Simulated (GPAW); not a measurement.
Records of electronic-structure calculations.

Screening of a field by Ga2S2 monolayer. The cell holds 4 atoms: 2 S and 2 Ga. Cell: a = 3.643 Å, b = 3.643 Å, c = 22.670 Å, α = 90.0°, β = 90.0°, γ = 120.0°. Vacuum lies along c. The calculation used GPAW, PAW setups; slab in vacuum (and 2 further levels or steps) in GPAW 26.7.0, with mode pw, cutoff 400 eV, PBE, k mesh (9, 9), fermi-dirac smearing, smearing width 0.05 eV, nbands 200, dipole on, probe 6.8 Å, vac 9 Å in one of its runs. The work function, upper and lower face (Fermi level placed in the gap by the smearing) is 5.134 and 5.127 eV. The ionisation energy from the upper face (highest filled level on the mesh) is 6.28 eV. The electron affinity from the upper face (lowest empty Kohn-Sham level on the mesh) is 3.94 eV and the dipole along the normal is -7.9e-4 e Å, near the numerical noise. The induced dipole per field is 0.403 e Å per V/Å and the out-of-plane polarisability per area, α/(ε0 A) is 6.34 Å. It took 9 runs, 12 min in all on 1 thread of Arm Neoverse V2, shared host (the runs of this entry). The field induces 0.403 e Å per V/Å, a polarisable thickness α/(ε0 A) of 6.34 Å beside 4.67 Å between the outermost nuclei. A perfect conductor would give the distance between its two image planes; a dielectric of thickness t gives t(1 - 1/ε). The levels nearest the Fermi level on the mesh lie 2.34 eV apart, so the slab is gapped there: the smearing puts the Fermi level inside the gap, and from either face the ionisation energy is the work function plus 1.2 eV. Both are Kohn-Sham levels on the mesh, and semilocal gaps are too small, so the affinity tends to come out too large and the ionisation energy too small. The layer's cell and atoms come from the relaxation; spin-orbit coupling and temperature are left out.

[Hosts, paths, dates, database ids (printed as entryN), source tags and the programs' standing remarks are cut or masked in the printed files.]
